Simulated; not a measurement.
## Si(111) with F on 50 % of the top atoms and H on the rest: bands and core levels

What would XPS and angle-resolved spectra of Si(111) with F on 50 % of the top atoms and H on the rest look like?

Program: an electronic-structure code. Level of theory: DFT, PBE, plane-wave PAW, default files, scalar-relativistic. Results are calculated unless marked as measured.

Most raw output is cut from this account.

## (1) Set-up

The cell holds 32 atoms: 2 F, 6 H and 24 Si. Its edges and angles: a = 7.679 Å, b = 7.679 Å, c = 24.144 Å, α = 90.0°, β = 90.0°, γ = 60.0°. It derives from Si. How the cell was made: terminated face; group: F; share of top atoms: 0.5; rest: H; oxygen in back bonds: 0; lower face: H. Regions: ad, 4 atoms (2 F and 2 H); L1, 4 atoms (4 Si); L2, 4 atoms (4 Si); L3, 4 atoms (4 Si); mid, 4 atoms (4 Si); rest, 12 atoms (8 Si and 4 H). Vacuum lies along c.

## (2) Relaxation

The cut or typed positions aren't at rest, and spectra shift with geometry, so the relaxation comes first. 12 atoms are held to stand for the bulk. A dipole correction cancels the field between unlike faces.

The input, input.yaml:

```yaml
crystal:
  lattice:
    - [7.6791796437, 0.0, 0.0]
    - [3.8395898218, 6.6503646517, 0.0]
    - [0.0, 0.0, 24.1437769138]
  atoms:
    - { symbol: F, position: [0.0, 0.0, 0.710070217] }
    - { symbol: F, position: [0.5, 0.0, 0.710070217] }
    - { symbol: H, position: [0.0, 0.5, 0.699301397] }
    - { symbol: H, position: [0.5, 0.5, 0.699301397] }
    - { symbol: Si, position: [0.0, 0.0, 0.642557996] }
    - { symbol: Si, position: [0.5, 0.0, 0.642557996] }
    - { symbol: Si, position: [0.0, 0.5, 0.642557996] }
    - { symbol: Si, position: [0.5, 0.5, 0.642557996] }
[... 20 atom lines left out ...]
    - { symbol: H, position: [0.0, 0.0, 0.289929783] }
    - { symbol: H, position: [0.5, 0.0, 0.289929783] }
    - { symbol: H, position: [0.0, 0.5, 0.289929783] }
    - { symbol: H, position: [0.5, 0.5, 0.289929783] }
kpoints:
  mp_grid: { grid: [3, 3, 1] }
scf:
  occupations: { method: fermi_dirac, width: 0.02 }
  n_extra_bands: 23
hamiltonian:
  xc: pbe
  pseudopotentials: { kind: paw }
output:
  forces: true
  write_potential: true
  volumetric_format: []
efield:
  axis: 3
  dipole_correction: true
relax:
  f_tol: 0.03
  max_steps: 70
  constraints: [{ sites: [20, 21, 22, 23, 24, 25, 26, 27, 28, 29, 30, 31] }]
```

Run with:

```
$ dft run input.yaml --threads 4 --pin off --max-ram 11264MiB --backend cpu --events-out ev --progress --plain --runs-dir out
```

The job ended after 50 s (4 threads of Arm Neoverse V2, shared host; peak memory 2.1 GiB; 2.9 min of CPU time).

Relaxation path:

```csv
step,energy less that of the first step (eV),largest force component (eV/Å)
1,0.0000,2.8425
2,-0.2918,1.0816
3,-0.3313,0.3407
4,-0.3510,0.0182
5,-0.3510,0.0183
```

Forces are held to the 4 operations that the run works with; a distortion that breaks them can't arise in this run.

The atoms that moved most (Å):

```csv
atom,dx,dy,dz,length
H4,0.000,0.008,0.169,0.169
H3,0.000,0.008,0.169,0.169
Si10,0.000,0.008,0.041,0.042
Si9,0.000,0.008,0.041,0.042
Si7,0.000,-0.003,0.040,0.040
Si8,0.000,-0.003,0.040,0.040
Si12,0.000,-0.011,0.035,0.036
Si11,0.000,-0.011,0.035,0.036
```

Numbers from this step:

```yaml
free_energy: -16972.0970 eV
fermi_energy: 0.01124 eV
symmetry_operations: 4
gap_on_the_k_mesh: 1.052 eV
ionisation_potential_upper_face: 5.684 eV
upper_vacuum_level_less_the_lowest_empty_level_kohn_sham_affinity: 4.632 eV
ionisation_potential_lower_face: 4.626 eV
```

The relaxation ends 11 meV an atom lower, with a largest force component of 0.018 eV/Å on the free atoms.

## (3) Bands by layer

This is the main run. States are solved along the surface zone's path and weighed by where they lie along the normal, since photoemission sees the top layers. The cell holds 4 small cells, so the bands are unfolded.

The input, input.yaml:

```yaml
crystal:
  lattice:
    - [7.6791796437, 0.0, 0.0]
    - [3.8395898218, 6.6503646517, 0.0]
    - [0.0, 0.0, 24.1437769138]
  atoms:
    - { symbol: F, position: [0.0005636903, -0.0011273806, 0.7104197728] }
    - { symbol: F, position: [0.5005636903, -0.0011273806, 0.7104197728] }
    - { symbol: H, position: [-0.0005894913, 0.5011789827, 0.7063011263] }
    - { symbol: H, position: [0.4994105087, 0.5011789827, 0.7063011263] }
    - { symbol: Si, position: [2.01248e-05, -4.02497e-05, 0.6428376064] }
    - { symbol: Si, position: [0.5000201248, -4.02497e-05, 0.6428376064] }
    - { symbol: Si, position: [0.0002496994, 0.4995006012, 0.644194613] }
    - { symbol: Si, position: [0.5002496994, 0.4995006012, 0.644194613] }
[... 20 atom lines left out ...]
    - { symbol: H, position: [0.0, 0.0, 0.289929783] }
    - { symbol: H, position: [0.5, 0.0, 0.289929783] }
    - { symbol: H, position: [0.0, 0.5, 0.289929783] }
    - { symbol: H, position: [0.5, 0.5, 0.289929783] }
kpoints:
  mp_grid: { grid: [3, 3, 1] }
scf:
  occupations: { method: fermi_dirac, width: 0.02 }
  n_extra_bands: 35
hamiltonian:
  xc: pbe
  pseudopotentials: { kind: paw }
output:
  forces: true
  write_potential: true
  volumetric_format: []
  dos:
    projected:
      site_lists:
        adsorbate: [0, 1, 2, 3]
        layer_1: [4, 5, 6, 7]
        layer_2: [8, 9, 10, 11]
        layer_3: [12, 13, 14, 15]
        middle: [16, 17, 18, 19]
        other_layers: [20, 21, 22, 23, 24, 25, 26, 27, 28, 29, 30, 31]
    de: 0.05
    e_range: [-30, 12]
    method: { smearing: { sigma: 0.12, scheme: gaussian } }
  eigenstates:
    kpoints:
      - [0.33333333, -0.33333333, 0.0]
      - [0.25, -0.375, 0.0]
      - [0.16666667, -0.41666667, 0.0]
      - [0.08333333, -0.45833333, 0.0]
      - [0.0, 0.5, 0.0]
      - [-0.08333333, 0.45833333, 0.0]
      # [... 29 more points ...]
      - [0.25, 0.5, 0.0]
      - [0.29166667, -0.41666667, 0.0]
    e_range: [-8.0, 6.0]
    unfold:
      supercell_matrix: [[2, 0, 0], [0, 2, 0], [0, 0, 1]]
      layers:
        axis: 3
        edges: [0.124256, 0.425832, 0.425932, 0.575566, 0.575666, 0.876091]
efield:
  axis: 3
  dipole_correction: true
```

Run time: 3.9 min. Hardware: 4 threads; peak memory 4.5 GiB; 15 min of CPU time.

Numbers from this step:

```
Fermi energy                                   : 0.01115 eV
zero of energy                                 : valence-band maximum
share of occupied states in no projected shell : 0.0116 of the occupied states in the window
```

A(k,E), total over k along the path and E. Zero: valence-band maximum.

Values in eV⁻¹, 12 rows by 16 columns, each cell a mean:
```
1.88 2.32 3.46 3.62 2.99 2.93 1.70 2.09 3.80 2.42 2.10 1.78 1.46 1.09 2.38 2.06
0.72 1.32 2.05 2.93 3.51 4.01 5.02 4.77 2.99 1.98 1.40 1.43 1.58 2.15 1.95 0.72
2.03 1.71 1.65 1.74 2.12 2.76 2.60 2.75 2.39 1.82 1.89 1.57 1.35 2.06 1.76 2.03
0.37 0.36 0.30 0.28 0.34 0.51 1.17 0.84 0.65 1.16 1.53 1.96 2.23 1.41 0.59 0.39
0.10 0.11 0.12 0.15 0.22 0.50 1.26 0.92 0.40 0.27 0.34 0.46 0.46 0.21 0.12 0.10
0.13 0.14 0.21 0.42 1.29 2.69 3.61 3.35 1.99 1.21 0.81 0.49 0.39 0.23 0.15 0.13
0.75 0.93 1.13 2.09 2.66 2.76 1.55 2.08 2.89 2.37 2.23 2.20 2.11 1.63 0.96 0.75
1.69 1.90 2.63 2.25 2.06 0.75 0.33 0.39 1.35 1.76 1.59 1.82 1.97 2.29 2.06 1.71
2.58 2.56 2.02 1.86 1.12 0.74 0.71 0.72 0.81 1.53 1.55 1.32 1.35 1.63 2.36 2.56
1.38 1.16 1.22 1.24 0.90 0.85 0.86 0.85 0.83 1.05 1.26 1.05 0.86 0.90 1.08 1.38
1.18 1.46 1.60 1.37 1.24 1.15 1.10 1.12 1.20 1.32 1.57 1.46 1.12 1.08 1.12 1.16
1.72 1.31 1.19 0.90 0.81 0.82 0.83 0.83 0.81 0.83 1.06 1.36 1.58 1.63 1.69 1.74
```
Columns: k along the path (Å⁻¹) from 0 to 2.58; rows upwards: E (eV) from -7.17 to 5.00.

A(k,E), top over k along the path and E. Zero: valence-band maximum.

Ten even steps from '_' (0.03 eV⁻¹) to '@' (1.95 eV⁻¹), each cell a mean:
```
------++++++==--==++==--::::--++++--::::::..........::====--
::::::--++******----++==----++**++--::::::::::::::::--==--::
____..::::==++++******@@@@@@%%++::::::....::::::::----::..__
............::--====++==++++====--::::::........::--==::....
::::::::::::::----====--::::------------::......::--::::::::
....................::--------::::::::----========::........
______________________..::..______......::::::--::..________
________________________________________........____________
______________________..::::..______________________________
__________________::==**##**==--::..________________________
______________..--==++++==++++==----::::....________________
______......::====++==--::::==++======----------::..________
..::......::==------::..____..----::::::----====----::::::..
::::::--====------::__________..----::....::::::::----::::::
::::--====----==::..____________..----::........::--==--::::
======--------::..................::----::::::::::::::--====
--::::::::::::....______________......::::............::::--
::::::::::::::::::::::::::::::::::::::::--::......::::::::::
++++++++++++======++++++++++++++++====++++++********++++++++
----------------::::::::::::::::::------------::::----------
::--::::::::..........................::::::::::::::::::--::
----::..::::..........................::::::::::::::::------
```
Columns: k along the path (Å⁻¹) from 0 to 2.58; rows upwards: E (eV) from -7.17 to 5.00.

A(k,E), middle over k along the path and E. Zero: valence-band maximum.

Ten even steps from '_' (0.04 eV⁻¹) to '@' (1.65 eV⁻¹), each cell a mean:
```
::::==++==++++++++**::..__..::==##--::::::::::........==--::
..::::==%%%%@@##==--++--::--==**##++============--::==----::
____..::==**##########@@@@@@@@%%++==--::::::::::==++----..__
::::----::----++**##%%@@@@@@%%**==--==--::::::::::==##==::::
++++==++++++++++**####**++**##++------====::....::--==--++++
------::::..........::======----==--::::==++++====++--------
______________________..::..____..::----------==++::..______
______________________________________..::------..__________
______________________..--::..______________________________
__________________::==++++++==--::..________________________
______________::--==++##@@%%**==::----::......______________
______..::::--++**######++**%%%%##====------------::..______
------::::--++++==++==......--==++++++++==========++==------
++======++**++======__________::--------==++++++++========++
::--==++++==------..____________::--::------====++**====--::
::::----::::::--::..............::::::............::----::::
------::::::--::..________________::::......______....------
::........::::......____________....::::..____________....::
........::::..______________________..::::..____________....
____..--::......______________________..::::..______________
====--..................__................::--------========
----............__..............____........::------::------
```
Columns: k along the path (Å⁻¹) from 0 to 2.58; rows upwards: E (eV) from -7.17 to 5.00.

A(k,E), bottom over k along the path and E. Zero: valence-band maximum.

Ten even steps from '0' (0.03 eV⁻¹) to '9' (2.28 eV⁻¹), each cell a mean:
```
333445555621112474333221112443
222356654574345875333332223432
011234555569998533211222333210
112111245555555432221111134211
332222223344344432222111232233
111100000012331122223443321111
000000000000100001112223210000
000000000000000000000111000000
000000000001110000000000000000
000000000124553210000000000000
000000012355555432110000000000
000011234443234544432221100000
111111333320001332233343321111
221234323200000132111222332222
223443232000000013211111234322
445433321111111111332112223444
544332110000000000123333333445
100000111000000001110000000001
000011000000000000011000000000
000111122211111111111100000000
111121111111111111112121111111
111111000000000000001111111111
```
Columns: k along the path (Å⁻¹) from 0 to 2.58; rows upwards: E (eV) from -7.17 to 5.00.

Peaks of A(k,E) at the labelled points: for each region the eleven nearest the zero at most, each over 6 % of that point's highest, less those above the energy where the solved bands run out; weight and spread sum the levels within three half widths or 0.3 eV, so near peaks share levels. Peaks of the spectral function, the first 40 of 122 rows:

```csv
point,weight on,E (eV),A (1/eV),weight near the peak,rms spread of levels (eV)
K,total,-6.67,3.35,2.18,0.055
K,total,-5.55,1.44,1.264,0.266
K,total,-5.27,1.494,1.401,0.246
K,total,-3.95,3.3,3.535,0.309
K,total,-3.33,2.261,2.191,0.293
K,total,-2.25,2.982,2.18,0.191
K,total,2.13,1.724,2.538,0.234
K,total,2.63,3.25,2.952,0.249
K,total,4.43,2.165,2.715,0.238
K,total,4.77,2.793,2.607,0.208
K,top,-6.73,1.215,0.725,0.024
K,top,-5.55,1.207,1.17,0.264
K,top,-5.29,1.158,1.221,0.239
K,top,-3.75,1.259,1.107,0.245
K,top,-2.75,0.422,0.664,0.372
K,top,-2.23,0.746,0.647,0.272
K,top,2.13,0.457,0.626,0.239
K,top,2.61,0.778,0.718,0.255
K,top,3.45,0.171,0.051,0.185
K,top,4.43,0.783,1.001,0.242
K,top,4.77,1.023,0.964,0.212
K,middle,-6.67,1.421,0.937,0.051
K,middle,-4.39,0.785,0.703,0.28
K,middle,-3.27,0.676,0.506,0.243
K,middle,-2.25,1.45,1.033,0.154
K,middle,2.13,0.865,1.101,0.246
K,middle,2.61,1.266,1.272,0.266
K,middle,4.43,0.497,0.594,0.236
K,middle,4.77,0.609,0.569,0.209
K,bottom,-6.63,0.838,0.518,0.023
K,bottom,-3.97,1.881,1.422,0.185
K,bottom,-3.33,0.946,0.645,0.183
K,bottom,-2.29,0.807,0.499,0.109
K,bottom,2.63,1.208,0.96,0.201
K,bottom,4.77,1.16,1.073,0.205
Γ,total,-4.73,1.169,1.473,0.256
Γ,total,-3.51,1.279,0.793,0.165
Γ,total,-1.35,2.165,2.917,0.242
Γ,total,-0.87,4.116,4.875,0.349
Γ,total,-0.43,4.361,5.94,0.36
```

The DOS has structure finer than the step of the table below, so its rows give means over 1 eV, whole bins alone (the curve runs from -26.4 to 4.70 eV). Peaks (eV: height): total -2.9: 28.2, -2.3: 24.6, 3.5: 25.7, 4.3: 41.0; Si 3p -2.9: 24.2, -2.3: 22.2, -1.7: 21.5, 4.3: 22.0; Si 3s -10.6: 8.09, -9.6: 8.64, -9.0: 12.2, -6.7: 8.08; F 2p -5.3: 14.6; H 1s -4.0: 3.61, -3.6: 2.49, -2.9: 1.64, 3.4: 1.49.

DOS against E, zero at the valence-band maximum; means over each step; values in states/eV/cell:

```csv
E (eV),total,Si 3p,Si 3s,F 2p,H 1s,F 2s
-25,2.37,0.176,0.0963,0.0305,2.0e-5,2.06
-24,1.63,0.120,0.0659,0.0209,1.3e-5,1.41
-23,0,0,0,0,0,0
-22,0,0,0,0,0,0
-21,0,0,0,0,0,0
-20,0,0,0,0,0,0
-19,0,0,0,0,0,0
-18,0,0,0,0,0,0
-17,0,0,0,0,0,0
-16,0,0,0,0,0,0
-15,0,0,0,0,0,0
-14,0,0,0,0,0,0
-13,0,0,0,0,0,0
-12,0.191,0.0109,0.174,5.8e-4,0.00371,2.1e-4
-11,4.10,0.792,3.14,0.0296,0.102,0.0100
-10,7.51,1.91,5.18,0.119,0.222,0.0294
-9,8.37,2.25,5.42,0.289,0.304,0.0465
-8,6.20,1.68,3.26,0.721,0.428,0.0668
-7,9.89,3.98,3.83,1.35,0.557,0.0610
-6,9.38,3.77,2.56,2.23,0.697,0.0118
-5,10.8,3.36,1.52,5.23,0.547,0.00234
-4,11.9,8.45,1.19,0.335,1.74,3.7e-4
-3,15.1,12.9,0.773,0.374,0.920,0.00150
-2,18.5,16.8,0.739,0.328,0.384,0.00331
-1,8.17,7.50,0.109,0.118,0.294,0.00235
0,1.90,1.82,7.1e-4,0.0218,7.4e-5,0
1,2.12,1.20,0.577,0.0104,0.0334,0.00528
2,11.7,6.51,3.02,0.101,0.309,0.0457
3,19.1,11.1,3.27,0.105,0.775,0.0441
4,24.6,13.8,2.93,0.0699,0.838,0.0228
```

This run's widths, added to any smearing of the DOS itself: Gaussian 0.15 eV, Lorentzian 0.1 eV plus 0.08 an eV of depth. Table of intensity by binding energy, zero at the valence-band maximum; values in % of the maximum within 13 eV:

```csv
binding energy (eV),21.2 eV,40.8 eV,150 eV,1486.7 eV,9251.7 eV
0,2.73,1.65,3.87,5.26,1.83
2,21.6,11.2,26.7,41.5,17.3
4,40.9,16.5,24.3,41.4,26.1
6,47.7,39.7,44.9,67.1,57.5
8,19.2,14.1,19.3,62.0,59.3
10,11.4,7.24,14.1,80.2,81.1
12,-,1.38,2.65,14.9,15.0
14,-,0.484,0.906,3.67,3.37
16,-,0.307,0.679,2.39,1.94
18,-,0.260,0.756,2.50,1.76
20,-,0.313,1.22,3.94,2.48
22,-,0.660,3.19,10.3,6.04
24,-,3.24,17.1,54.8,31.6
26,-,1.37,7.12,22.9,13.2
```

Maxima picked by a test of local sharpness, so broad peaks and shoulders can be missing; peaks within 0.45 eV of a curve's cut are left out. Valence peaks, by row:

```csv
photon energy (eV),binding energy (eV),height (% of the maximum within 13 eV),main shell,its share (%)
21.2,8.274,20,F 2p,43.06
21.2,6.674,36.21,F 2p,51.33
21.2,5.324,100,F 2p,85.18
21.2,3.674,43.52,H 1s,64.37
21.2,2.874,36.89,H 1s,48.69
21.2,1.674,28.4,Si 3p,43.4
21.2,0.4239,6.116,Si 3p,63.31
40.8,24.52,4.018,F 2s,88.49
40.8,6.774,26.94,F 2p,79.06
40.8,5.324,100,F 2p,95.68
40.8,2.924,15.99,F 2p,53.38
40.8,2.274,12.69,F 2p,45.85
40.8,1.724,14.3,F 2p,47
150,24.52,21.22,F 2s,96.62
150,9.024,20.29,Si 3s,50.37
150,8.324,20.6,F 2p,42.88
150,6.724,34.64,F 2p,56.79
150,5.324,100,F 2p,89.16
150,2.924,30.75,Si 3p,66.48
150,2.274,29.61,Si 3p,74.55
150,1.724,32.82,Si 3p,74.87
150,0.4239,9.533,Si 3p,82.12
1487,24.52,68.23,F 2s,97.65
1487,9.174,100,Si 3s,91.5
1487,6.674,83.07,Si 3s,81.67
1487,5.374,60.97,Si 3s,56.52
1487,3.624,43.89,Si 3s,53.4
1487,2.874,46.81,Si 3p,59.94
1487,2.274,47.31,Si 3p,63.4
1487,1.724,48.87,Si 3p,67.3
1487,0.4239,12.12,Si 3p,83.75
9252,24.52,39.33,F 2s,96.68
9252,9.174,100,Si 3s,97.61
9252,7.474,57.35,Si 3s,94.97
9252,6.674,75.64,Si 3s,96.26
9252,3.674,27.61,Si 3s,90.46
9252,2.874,21.64,Si 3s,82.15
9252,2.274,20.81,Si 3s,80.59
9252,1.724,19.48,Si 3s,76.86
```

(Continued in part 2 of 2.)

[Logs are printed without paths, hosts, clocks, repeated set-up lines and the standing remarks that a program may print on its own settings, such as how far it seeks lower states.]

[Hosts, paths, dates, database ids (printed as entryN), source tags and the programs' standing remarks are cut or masked in the printed files.]

[Maps of the electrostatic potential energy from the program leave out the sawtooth potential of an applied field or a dipole correction, so their vacuum need not be flat; work functions include it.]
